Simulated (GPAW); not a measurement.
# K(100): dipole along the normal against field, fitted and tested on a withheld row

System: K(100), 8 K in the cell. Cell as run: a = 5.230, b = 5.230, c = 32.305 Å, angles 90.0, 90.0, 90.0°, 8 atoms. From the study “A 8-layer slab of K(100) in an electric field”.

Method: GPAW, PAW setups; slab in vacuum, relaxation; induced dipole against applied field (GPAW 26.7.0). Settings shared by all rows: cutoff 400 eV. The in-plane lattice was kept as typed, which isn't the functional's own and leaves some strain; spin-orbit coupling and temperature are left out.

Results; the value marked ? is withheld:

| field (V/Å) | dipole along the normal (e·Å) |
| --- | --- |
| -0.2 | -0.709 |
| -0.1 | ? |
| -0.05 | -0.177 |
| 0 | 0.000 |
| 0.05 | 0.177 |
| 0.1 | 0.354 |
| 0.2 | 0.709 |
| 0.3 | 1.066 |

Q: Fit the rows given and predict the dipole along the normal at field = -0.1 V/Å.

**Law.** In a weak field the induced dipole is proportional to the field, so the points should lie on a straight line whose intercept is the permanent dipole. In symbols, p = c0 + c1 F, with dipole along the normal in e·Å.

**Fit.** Least squares on 7 rows: the means are 0.0571429 for F and 0.202857 for the value; the sums about the means are Sxx = 0.162143 and Sxy = 0.575357. So c1 = Sxy/Sxx = 3.54846 and c0 = 0.202857 − c1 × 0.0571429 = 8.8106e-5.

| field (V/Å) | computed | fit | computed − fit |
| --- | --- | --- | --- |
| -0.2 | -0.709 | -0.7096 | 0.0006 |
| -0.05 | -0.177 | -0.1773 | 0.0003 |
| 0 | 0.000 | 0.0001 | -0.0001 |
| 0.05 | 0.177 | 0.1775 | -0.0005 |
| 0.1 | 0.354 | 0.3549 | -0.0009 |
| 0.2 | 0.709 | 0.7098 | -0.0008 |
| 0.3 | 1.066 | 1.0646 | 0.0014 |

The slope, 3.55 e Å²/V, is the response of the cell; times 14.40 eV Å it is a polarisability volume α of 51.1 Å³. Over the cell's area of 27.35 Å², 4πα/A = 23.5 Å, which in a slab model is d (1 − 1/ε).

**Prediction.** At field = -0.1 V/Å the law predicts -0.3548 e·Å. The computed value is -0.354 e·Å, 0.0008 above the prediction (0.2 % of it). The row lies between fitted rows, so this is an interpolation. The miss is about equal to the rms residual of the fit, 0.0008.

Measured cost of this study's runs, whether or not they are used above (GPAW, whole script, PBE, K, 8 atoms, k-mesh 6×6, cutoff 400 eV): 8 runs, 5.5 to 12 min each, on 1 thread of Arm Neoverse V1, shared host.

[Hosts, paths, dates, database ids (printed as entryN), source tags and the programs' standing remarks are cut or masked in the printed files.]
